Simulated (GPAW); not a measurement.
# AlN (P6_3mc): the N K absorption edge

Aim: the dependence of the N K near-edge features of AlN (P6_3mc) on volume.

Calculated with GPAW 26.7.0; X-ray absorption from dipole matrix elements to empty bands, plane-wave PAW PBE.

This is a report of a sequence of runs, with most program output left out.

The database entry behind the starting cell differs from later determinations by our own check (inner coordinate u about 0.002 short), so it need not match the best structure at ambient conditions.

## (1) Set-up

The structure is hexagonal, space group P6_3mc (No. 186). The conventional cell has a = 3.113 Å, b = 3.113 Å, c = 4.981 Å, α = 90.00°, β = 90.00°, γ = 120.00°. Nearest to Al lie 4 N at 1.89 Å. Nearest to N lie 4 Al at 1.89 Å. Farther neighbours and most contacts between anions are not listed.

## (2) The field without a hole

A plain self-consistent run shows whether there is a gap, which decides the set-up of the core-hole run.

scf.py

```python
import numpy as np
from ase import Atoms
from ase.parallel import parprint, paropen
from gpaw import GPAW, PW, FermiDirac, Mixer, MixerDif, setup_paths
from gpaw.test import gen
setup_paths.insert(0, '.')
gen('N', name='nch1s', xcname='PBE', corehole=(1, 0, 0), write_xml=True)
from gpaw.mpi import world
world.barrier()

atoms = Atoms('Al2N2',
    cell=[[3.113, 0, 0],
     [-1.5565, 2.69593708, 0],
     [0, 0, 4.981]],
    scaled_positions=[[0.66666667, 0.33333333, 0.5],
     [0.33333333, 0.66666667, 0],
     [0.66666667, 0.33333333, 0.88],
     [0.33333333, 0.66666667, 0.38]],
    pbc=True)
atoms.calc = calc = GPAW(legacy_gpaw=True, mode=PW(500, force_complex_dtype=True), xc='PBE', setups={2: 'nch1s'},
    kpts={'size': (9, 9, 5), 'gamma': True}, occupations=FermiDirac(0.05),
    charge=0, mixer=Mixer(0.1, 5, 50), maxiter=150,
    convergence={'density': 0.0001, 'eigenstates': 1e-6}, txt='scf.txt')
energy = atoms.get_potential_energy() + calc.get_reference_energy()
ef = calc.get_fermi_level()
out = dict(energy=energy, fermi=ef, forces=atoms.get_forces().tolist())
parprint(f'all-electron energy {energy:.4f} eV, Fermi level {ef:.4f} eV')
ev = np.array([[calc.get_eigenvalues(k, s) for k in range(len(calc.get_ibz_k_points()))] for s in range(calc.get_number_of_spins())])
out['homo'], out['lumo'], out['counts'] = ev[ev < ef].max(), ev[ev > ef].min(), sorted(set((ev < ef).sum((0, 2)).tolist()))
out['filled'] = (ev[:, 0] < ef).sum(1).tolist()
import json
with paropen('out.json', 'w') as f:
    json.dump(out, f)
```

On the command line:

```
$ OMP_NUM_THREADS=1 mpirun -n 4 gpaw python scf.py
```

Run time: 6.6 s. Hardware: 4 MPI ranks of AMD EPYC 9R14 (Zen 4), shared host; peak memory 0.18 GiB; 24 s of CPU time.

The mesh shows a gap of 4.14 eV, so the hole is first treated in a charged cell, without the excited electron.

## (3) Supercell without a hole, the energy reference

The photon energy needs a difference of total energies, so the cell and mesh of the coming hole run are first run without a hole.

scf.py, as its differences from that of step 2:

```diff
@@ -10,13 +10,25 @@
 
-atoms = Atoms('Al2N2',
-    cell=[[3.113, 0, 0],
-     [-1.5565, 2.69593708, 0],
-     [0, 0, 4.981]],
-    scaled_positions=[[0.66666667, 0.33333333, 0.5],
-     [0.33333333, 0.66666667, 0],
-     [0.66666667, 0.33333333, 0.88],
-     [0.33333333, 0.66666667, 0.38]],
+atoms = Atoms('Al8N8',
+    cell=[[-1.5565, -2.69593708, -4.981],
+     [1.5565, 2.69593708, -4.981],
+     [6.226, 0, 0]],
+    scaled_positions=[[0.58333333, 0.91666667, 0.16666667],
+     [0.08333333, 0.41666667, 0.16666667],
+     [0.58333333, 0.91666667, 0.66666667],
+     [0.08333333, 0.41666667, 0.66666667],
+     [0.66666667, 0.33333333, 0.83333333],
+     [0.16666667, 0.83333333, 0.83333333],
+     [0.66666667, 0.33333333, 0.33333333],
+     [0.16666667, 0.83333333, 0.33333333],
+     [0.39333333, 0.72666667, 0.16666667],
+     [0.89333333, 0.22666667, 0.16666667],
+     [0.39333333, 0.72666667, 0.66666667],
+     [0.89333333, 0.22666667, 0.66666667],
+     [0.47666667, 0.14333333, 0.83333333],
+     [0.97666667, 0.64333333, 0.83333333],
+     [0.47666667, 0.14333333, 0.33333333],
+     [0.97666667, 0.64333333, 0.33333333]],
     pbc=True)
-atoms.calc = calc = GPAW(legacy_gpaw=True, mode=PW(500, force_complex_dtype=True), xc='PBE', setups={2: 'nch1s'},
-    kpts={'size': (9, 9, 5), 'gamma': True}, occupations=FermiDirac(0.05),
+atoms.calc = calc = GPAW(legacy_gpaw=True, mode=PW(500, force_complex_dtype=True), xc='PBE', setups={8: 'nch1s'},
+    kpts={'size': (4, 4, 4), 'gamma': True}, occupations=FermiDirac(0.02),
     charge=0, mixer=Mixer(0.1, 5, 50), maxiter=150,
```

It took 25 s on 4 MPI ranks; peak memory 0.31 GiB; 96 s of CPU time.

Reference energy: -64795.235 eV with the cores included.

## (4) Spectrum with FCH, N atom 3

The holes are 5.9 Å apart. In GPAW the data set carries the hole's charge, so charge=0 means a charged cell and charge=-1 a neutral one. The excited electron is left out and a uniform background balances the charge. After the field has converged, empty bands are computed with the density fixed and the dipole matrix elements are summed.

The absorber has 4 Al at 1.89 Å (tetrahedral, site symmetry 3m).

xas.py

```python
import numpy as np
from ase import Atoms
from ase.parallel import parprint, paropen
from gpaw import GPAW, PW, FermiDirac, Mixer, MixerDif, setup_paths
from gpaw.test import gen
setup_paths.insert(0, '.')
gen('N', name='fch1s', xcname='PBE', corehole=(1, 0, 1), write_xml=True)
from gpaw.mpi import world
world.barrier()

atoms = Atoms('Al8N8',
    cell=[[-1.5565, -2.69593708, -4.981],
     [1.5565, 2.69593708, -4.981],
     [6.226, 0, 0]],
    scaled_positions=[[0.58333333, 0.91666667, 0.16666667],
     [0.08333333, 0.41666667, 0.16666667],
     [0.58333333, 0.91666667, 0.66666667],
     [0.08333333, 0.41666667, 0.66666667],
     [0.66666667, 0.33333333, 0.83333333],
     [0.16666667, 0.83333333, 0.83333333],
     [0.66666667, 0.33333333, 0.33333333],
     [0.16666667, 0.83333333, 0.33333333],
     [0.39333333, 0.72666667, 0.16666667],
     [0.89333333, 0.22666667, 0.16666667],
     [0.39333333, 0.72666667, 0.66666667],
     [0.89333333, 0.22666667, 0.66666667],
     [0.47666667, 0.14333333, 0.83333333],
     [0.97666667, 0.64333333, 0.83333333],
     [0.47666667, 0.14333333, 0.33333333],
     [0.97666667, 0.64333333, 0.33333333]],
    pbc=True)
atoms.calc = calc = GPAW(legacy_gpaw=True, mode=PW(500, force_complex_dtype=True), xc='PBE', setups={8: 'fch1s'},
    kpts={'size': (4, 4, 4), 'gamma': True}, occupations=FermiDirac(0.02),
    charge=0, mixer=Mixer(0.1, 5, 50), maxiter=150,
    convergence={'density': 0.0001, 'eigenstates': 1e-6}, txt='scf.txt')
energy = atoms.get_potential_energy() + calc.get_reference_energy()
ef = calc.get_fermi_level()
out = dict(energy=energy, fermi=ef, forces=atoms.get_forces().tolist())
parprint(f'all-electron energy {energy:.4f} eV, Fermi level {ef:.4f} eV')
ev = np.array([[calc.get_eigenvalues(k, s) for k in range(len(calc.get_ibz_k_points()))] for s in range(calc.get_number_of_spins())])
out['homo'], out['lumo'], out['counts'] = ev[ev < ef].max(), ev[ev > ef].min(), sorted(set((ev < ef).sum((0, 2)).tolist()))
out['filled'] = (ev[:, 0] < ef).sum(1).tolist()

from ase.units import Ha
from gpaw.xas import dipole_matrix_elements
nb = int(calc.get_number_of_electrons() / 2) + 102
top, nb = nb, nb + 8 + nb // 12
nscf = calc.fixed_density(kpts={'size': (5, 5, 5), 'gamma': True}, nbands=nb,
    convergence={'bands': top, 'eigenstates': 5e-3}, maxiter=60, txt='nscf.txt')
cell = atoms.cell.array
ops = [cell.T @ U.T @ np.linalg.inv(cell.T) for U in nscf.wfs.kd.symmetry.op_scc]
filled = [32]  # bands filled in the ground state, by spin
E = np.arange(-6, 34, 0.1)
fwhm = np.interp(E, [4, 25], [0.9, 3.5])
Y, X, zero, highest = 0, 0, 1e9, 1e9
for spin in range(nscf.get_number_of_spins()):
    wfs = nscf.wfs
    mine = wfs.bd.get_slice()  # this rank's bands
    A = dipole_matrix_elements(wfs.setups[8])
    eps = np.zeros((wfs.kd.nibzkpts, nb))
    d = np.zeros((3, A.shape[1], wfs.kd.nibzkpts, nb), complex)
    for kpt in wfs.kpt_u:
        if kpt.s == spin and 8 in kpt.P_ani:
            eps[kpt.k, mine] = kpt.eps_n * Ha
            d[:, :, kpt.k, mine] = (kpt.weight * wfs.nspins / 2) ** 0.5 * np.inner(A, kpt.P_ani[8])
    world.sum(eps)
    world.sum(d)
    T = np.einsum('amkn,bmkn->abkn', d, d.conj()).real
    T = sum(np.einsum('ai,ijkn,bj->abkn', R, T, R) for R in ops) / len(ops)
    empty = np.ones_like(eps, bool) & (np.arange(nb) >= filled[spin])
    zero, highest = min(zero, eps[empty].min()), min(highest, eps[:, top - 1].min())
    lines = [(eps, T, empty)] if spin == 0 else lines + [(eps, T, empty)]
for eps, T, empty in lines:
    f = np.einsum('aakn->akn', T).reshape(3, -1)
    x = eps.ravel() - zero
    w = np.interp(x, E, fwhm) / 2.35482
    g = np.exp(-0.5 * ((E[:, None] - x) / w) ** 2) / (w * (2 * np.pi) ** 0.5)
    Y = Y + (f * empty.ravel()) @ g.T
    X = X + (f * ~empty.ravel()) @ g.T
out.update(E=E.round(2).tolist(), xas=Y.tolist(), xes=X.tolist(), zero=zero, valid=highest - zero, nk=len(eps), nb=nb)
for i in range(0, len(E), 10):
    parprint(f'{E[i]:7.2f}', *(f'{v:10.3e}' for v in Y[:, i]))
import json
with paropen('out.json', 'w') as f:
    json.dump(out, f)
```

On the command line:

```
$ OMP_NUM_THREADS=1 mpirun -n 4 gpaw python xas.py
```

Run time: 1.8 min. Hardware: 4 MPI ranks; peak memory 0.6 GiB; 7 min of CPU time.

The N K spectrum, N atom 3, full core hole (charged cell) (energy from the lowest empty level; intensity scaled to a mean of 1 over the first 20 eV; polarised curves are means over the symmetry-equivalent atoms):

```csv
E (eV),isotropic,ε ⊥ c,ε ∥ c
-2.00,0.00,0.00,0.00
-1.25,0.00,0.00,0.00
-0.50,0.00,0.00,0.00
0.25,0.04,0.04,0.03
1.00,0.26,0.27,0.25
1.75,1.11,1.09,1.16
2.50,1.83,1.80,1.88
3.25,1.47,1.38,1.65
4.00,1.53,1.72,1.16
4.75,1.82,2.04,1.39
5.50,1.97,2.03,1.83
6.25,1.81,1.78,1.87
7.00,1.96,1.70,2.48
7.75,1.87,1.70,2.20
8.50,1.20,1.18,1.23
9.25,0.73,0.83,0.51
10.00,0.55,0.67,0.30
10.75,0.61,0.73,0.39
11.50,0.66,0.71,0.55
12.25,0.57,0.53,0.64
13.00,0.44,0.37,0.59
13.75,0.39,0.33,0.51
14.50,0.43,0.40,0.49
15.25,0.47,0.45,0.51
16.00,0.50,0.47,0.57
16.75,0.60,0.56,0.68
17.50,0.80,0.78,0.84
18.25,0.99,1.01,0.96
19.00,1.08,1.13,0.99
19.75,1.10,1.17,0.97
20.50,1.13,1.21,0.98
21.25,1.17,1.24,1.02
22.00,1.15,1.19,1.05
22.75,1.04,1.04,1.04
23.50,0.89,0.84,0.98
24.25,0.75,0.67,0.90
25.00,0.66,0.58,0.83
25.75,0.66,0.59,0.79
26.50,0.71,0.66,0.80
27.25,0.78,0.76,0.82
```

Main maxima below 24 eV (height): 2.5 eV (1.83), 5.4 eV (1.97), 7.3 eV (2.04), 11.3 eV (0.66) and 21.4 eV (1.17). A K edge sees empty p states on the absorber.

The hole costs E(hole) − E(ground) = 396.31 eV, and the lowest empty level of the hole cell on the spectrum's mesh lies at 9.78 eV, which puts the zero at 406.09 eV. One term is added: -7.82 eV, since the hole is spin-paired here and a spin-polarised one costs that much less in the free atom (computed apart). The photon energy is then 398.27 eV. The functional and the charged cell's background leave an error of a few eV in such absolute values.

## (5) Supercell without a hole, the energy reference

The cell changes for the next run, so it gets a reference energy of its own.

The cell differs from the one that the last finished run ended in (a 5.874 → 5.754 Å, b 5.874 → 5.754 Å, c 6.226 → 6.099 Å).

scf.py, as its differences from that of step 3:

```diff
@@ -11,5 +11,5 @@
 atoms = Atoms('Al8N8',
-    cell=[[-1.5565, -2.69593708, -4.981],
-     [1.5565, 2.69593708, -4.981],
-     [6.226, 0, 0]],
+    cell=[[-1.52472578, -2.64090252, -4.87931841],
+     [1.52472578, 2.64090252, -4.87931841],
+     [6.09890311, 0, 0]],
     scaled_positions=[[0.58333333, 0.91666667, 0.16666667],
```

On the command line:

```
$ OMP_NUM_THREADS=1 mpirun -n 4 gpaw python scf.py
```

Wall time 23 s (4 MPI ranks); peak memory 0.29 GiB.

Reference energy: -64794.430 eV with the cores included.

## (6) Spectrum with FCH, N atom 3

Shorter bonds are expected to push antibonding states and scattering resonances up, and longer ones down; the cell is scaled to test that.

Changed against the first core-hole run: volume scale from 1 to 0.94.

xas.py, as its differences from that of step 4:

```diff
@@ -11,5 +11,5 @@
 atoms = Atoms('Al8N8',
-    cell=[[-1.5565, -2.69593708, -4.981],
-     [1.5565, 2.69593708, -4.981],
-     [6.226, 0, 0]],
+    cell=[[-1.52472578, -2.64090252, -4.87931841],
+     [1.52472578, 2.64090252, -4.87931841],
+     [6.09890311, 0, 0]],
     scaled_positions=[[0.58333333, 0.91666667, 0.16666667],
@@ -45,3 +45,3 @@
 from gpaw.xas import dipole_matrix_elements
-nb = int(calc.get_number_of_electrons() / 2) + 102
+nb = int(calc.get_number_of_electrons() / 2) + 96
 top, nb = nb, nb + 8 + nb // 12
```

On the command line:

```
$ OMP_NUM_THREADS=1 mpirun -n 4 gpaw python xas.py
```

It took 95 s on 4 MPI ranks; peak memory 0.57 GiB.

```csv
E (eV),first run,this run
-2.0,0.00,0.00
-1.0,0.00,0.00
0.0,0.02,0.02
1.0,0.26,0.44
2.0,1.48,1.67
3.0,1.61,1.40
4.0,1.53,1.40
5.0,1.92,1.93
6.0,1.88,1.69
7.0,1.96,1.72
8.0,1.65,2.07
9.0,0.85,1.09
10.0,0.55,0.53
11.0,0.64,0.60
12.0,0.61,0.65
13.0,0.44,0.50
14.0,0.40,0.40
15.0,0.46,0.44
16.0,0.50,0.47
17.0,0.66,0.55
18.0,0.93,0.79
19.0,1.08,1.04
20.0,1.11,1.12
21.0,1.16,1.16
22.0,1.15,1.19
23.0,0.99,1.13
24.0,0.79,0.94
25.0,0.66,0.75
26.0,0.67,0.67
27.0,0.75,0.71
```

Against the first run the r.m.s. difference is 13 %. The highest intensity below 16 eV goes from 7.3 eV (2.04) to 7.7 eV (2.17).

The photon energy of the zero moves by +0.33 eV.

## (7) Reference energy of the supercell

The cell differs from the one that the last finished run ended in (a 5.754 → 5.814 Å, b 5.754 → 5.814 Å, c 6.099 → 6.163 Å).

scf.py, as its differences from that of step 5:

```diff
@@ -11,5 +11,5 @@
 atoms = Atoms('Al8N8',
-    cell=[[-1.52472578, -2.64090252, -4.87931841],
-     [1.52472578, 2.64090252, -4.87931841],
-     [6.09890311, 0, 0]],
+    cell=[[-1.5407767, -2.66870353, -4.93068343],
+     [1.5407767, 2.66870353, -4.93068343],
+     [6.16310681, 0, 0]],
     scaled_positions=[[0.58333333, 0.91666667, 0.16666667],
```

On the command line:

```
$ OMP_NUM_THREADS=1 mpirun -n 4 gpaw python scf.py
```

Run time: 27 s. Hardware: 4 MPI ranks; peak memory 0.3 GiB.

Reference energy: -64794.943 eV with the cores included.

## (8) Spectrum with FCH, N atom 3

Changed against the first core-hole run: volume scale from 1 to 0.97.

xas.py, as its differences from that of step 6:

```diff
@@ -11,5 +11,5 @@
 atoms = Atoms('Al8N8',
-    cell=[[-1.52472578, -2.64090252, -4.87931841],
-     [1.52472578, 2.64090252, -4.87931841],
-     [6.09890311, 0, 0]],
+    cell=[[-1.5407767, -2.66870353, -4.93068343],
+     [1.5407767, 2.66870353, -4.93068343],
+     [6.16310681, 0, 0]],
     scaled_positions=[[0.58333333, 0.91666667, 0.16666667],
@@ -45,3 +45,3 @@
 from gpaw.xas import dipole_matrix_elements
-nb = int(calc.get_number_of_electrons() / 2) + 96
+nb = int(calc.get_number_of_electrons() / 2) + 99
 top, nb = nb, nb + 8 + nb // 12
```

On the command line:

```
$ OMP_NUM_THREADS=1 mpirun -n 4 gpaw python xas.py
```

The job ended after 97 s (4 MPI ranks; peak memory 0.58 GiB).

```csv
E (eV),first run,this run
-2.0,0.00,0.00
-1.0,0.00,0.00
0.0,0.02,0.02
1.0,0.26,0.34
2.0,1.48,1.59
3.0,1.61,1.49
4.0,1.53,1.47
5.0,1.92,1.92
6.0,1.88,1.78
7.0,1.96,1.87
8.0,1.65,1.86
9.0,0.85,0.95
10.0,0.55,0.53
11.0,0.64,0.63
12.0,0.61,0.63
13.0,0.44,0.47
14.0,0.40,0.39
15.0,0.46,0.45
16.0,0.50,0.48
17.0,0.66,0.60
18.0,0.93,0.87
19.0,1.08,1.07
20.0,1.11,1.12
21.0,1.16,1.16
22.0,1.15,1.18
23.0,0.99,1.06
24.0,0.79,0.86
25.0,0.66,0.70
26.0,0.67,0.66
27.0,0.75,0.73
```

Against the first run the r.m.s. difference is 6 %. The highest intensity below 16 eV goes from 7.3 eV (2.04) to 7.5 eV (2.10).

The photon energy of the zero moves by +0.17 eV.

## (9) Supercell without a hole, the energy reference

The cell differs from the one that the last finished run ended in (a 5.814 → 5.932 Å, b 5.814 → 5.932 Å, c 6.163 → 6.288 Å).

scf.py, as its differences from that of step 7:

```diff
@@ -11,5 +11,5 @@
 atoms = Atoms('Al8N8',
-    cell=[[-1.5407767, -2.66870353, -4.93068343],
-     [1.5407767, 2.66870353, -4.93068343],
-     [6.16310681, 0, 0]],
+    cell=[[-1.57191189, -2.72263126, -5.03032004],
+     [1.57191189, 2.72263126, -5.03032004],
+     [6.28764757, 0, 0]],
     scaled_positions=[[0.58333333, 0.91666667, 0.16666667],
```

On the command line:

```
$ OMP_NUM_THREADS=1 mpirun -n 4 gpaw python scf.py
```

Wall time 26 s (4 MPI ranks); peak memory 0.31 GiB.

Reference energy: -64795.294 eV with the cores included.

## (10) Spectrum with FCH, N atom 3

Changed against the first core-hole run: volume scale from 1 to 1.03.

xas.py, as its differences from that of step 8:

```diff
@@ -11,5 +11,5 @@
 atoms = Atoms('Al8N8',
-    cell=[[-1.5407767, -2.66870353, -4.93068343],
-     [1.5407767, 2.66870353, -4.93068343],
-     [6.16310681, 0, 0]],
+    cell=[[-1.57191189, -2.72263126, -5.03032004],
+     [1.57191189, 2.72263126, -5.03032004],
+     [6.28764757, 0, 0]],
     scaled_positions=[[0.58333333, 0.91666667, 0.16666667],
@@ -45,3 +45,3 @@
 from gpaw.xas import dipole_matrix_elements
-nb = int(calc.get_number_of_electrons() / 2) + 99
+nb = int(calc.get_number_of_electrons() / 2) + 105
 top, nb = nb, nb + 8 + nb // 12
```

On the command line:

```
$ OMP_NUM_THREADS=1 mpirun -n 4 gpaw python xas.py
```

Elapsed: 1.9 min, on 4 MPI ranks; peak memory 0.61 GiB; 7.6 min of CPU time.

```csv
E (eV),first run,this run
-2.0,0.00,0.00
-1.0,0.00,0.00
0.0,0.02,0.01
1.0,0.26,0.22
2.0,1.48,1.34
3.0,1.61,1.71
4.0,1.53,1.59
5.0,1.92,1.92
6.0,1.88,1.99
7.0,1.96,2.00
8.0,1.65,1.46
9.0,0.85,0.79
10.0,0.55,0.57
11.0,0.64,0.66
12.0,0.61,0.58
13.0,0.44,0.42
14.0,0.40,0.41
15.0,0.46,0.47
16.0,0.50,0.52
17.0,0.66,0.72
18.0,0.93,0.98
19.0,1.08,1.08
20.0,1.11,1.11
21.0,1.16,1.16
22.0,1.15,1.11
23.0,0.99,0.92
24.0,0.79,0.73
25.0,0.66,0.65
26.0,0.67,0.69
27.0,0.75,0.77
```

Against the first run the r.m.s. difference is 6 %. The highest intensity below 16 eV goes from 7.3 eV (2.04) to 7.1 eV (2.01).

The photon energy of the zero moves by -0.16 eV.

## (11) Supercell without a hole, the energy reference

The cell differs from the one that the last finished run ended in (a 5.932 → 5.989 Å, b 5.932 → 5.989 Å, c 6.288 → 6.348 Å).

scf.py, as its differences from that of step 9:

```diff
@@ -11,5 +11,5 @@
 atoms = Atoms('Al8N8',
-    cell=[[-1.57191189, -2.72263126, -5.03032004],
-     [1.57191189, 2.72263126, -5.03032004],
-     [6.28764757, 0, 0]],
+    cell=[[-1.58702736, -2.74881202, -5.07869147],
+     [1.58702736, 2.74881202, -5.07869147],
+     [6.34810943, 0, 0]],
     scaled_positions=[[0.58333333, 0.91666667, 0.16666667],
```

On the command line:

```
$ OMP_NUM_THREADS=1 mpirun -n 4 gpaw python scf.py
```

Elapsed: 30 s, on 4 MPI ranks; peak memory 0.31 GiB.

Reference energy: -64795.190 eV with the cores included.

[end of part 1 of 2]

[Logs are printed without paths, hosts, clocks, repeated set-up lines and the standing remarks that a program may print on its own settings, such as how far it seeks lower states.]

[Hosts, paths, dates, database ids (printed as entryN), source tags and the programs' standing remarks are cut or masked in the printed files.]

[Lists of maxima count a maximum above −3 eV only where it reaches 4 % of the highest in the window and stands out from its surroundings by 2 % of it (1.5 % where it reaches 55 %); shoulders and weaker maxima are passed over, and of the rest the first, up to two pre-edge ones and the few strongest are named.]
